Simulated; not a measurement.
Records of electronic-structure calculations.

```
Ti2COS MXene bilayer (like faces together) in a perpendicular field
1.0
     3.04767    0.00000    0.00000
    -1.52384    2.63936    0.00000
     0.00000    0.00000   30.17755
S Ti C O
2 4 2 2
Direct
  0.33333 0.66667 0.29823
  0.66667 0.33333 0.70177
  0.66667 0.33333 0.35119
  0.33333 0.66667 0.43340
  0.00000 0.00000 0.64880
  0.66667 0.33333 0.56639
  0.00000 0.00000 0.39022
  0.33333 0.66667 0.60991
  0.66667 0.33333 0.46255
  0.00000 0.00000 0.53808
# method: plane-wave DFT, PBEsol-D3(BJ), built-in PAW (and 2 further levels or steps)
# program: unnamed code
# settings of one run: cutoff 420 eV, 18×18×1 k-mesh, smearing width 0.02585 eV, 2 layers, stack Ti2COS MXene bilayer (like faces together), PAW set soft 2
# cost: 8 runs, 6 min in all on 4 threads of AMD EPYC 9R14 (Zen 4), shared host (the runs of this entry)
# notes: The program’s warnings: xc potential rough in thin density. The first relaxation ran with spin and lost its moment, and the later runs have none; other magnetic states were not tried. The MXene’s terminations sit over the metal atoms of its far layer; the site over carbon or nitrogen, which some compounds prefer, was not run.
# gap without field: none
# work function, upper face: 5.90 eV
# equivalent conductor thickness, atoms held: 14.2 Å
```

[Logs are printed without paths, hosts, clocks, repeated set-up lines and the standing remarks that a program may print on its own settings, such as how far it seeks lower states.]

[Hosts, paths, dates, database ids (printed as entryN), source tags and the programs' standing remarks are cut or masked in the printed files.]

[Maps of the electrostatic potential energy from the program leave out the sawtooth potential of an applied field or a dipole correction, so their vacuum need not be flat; planar profiles and work functions include it.]
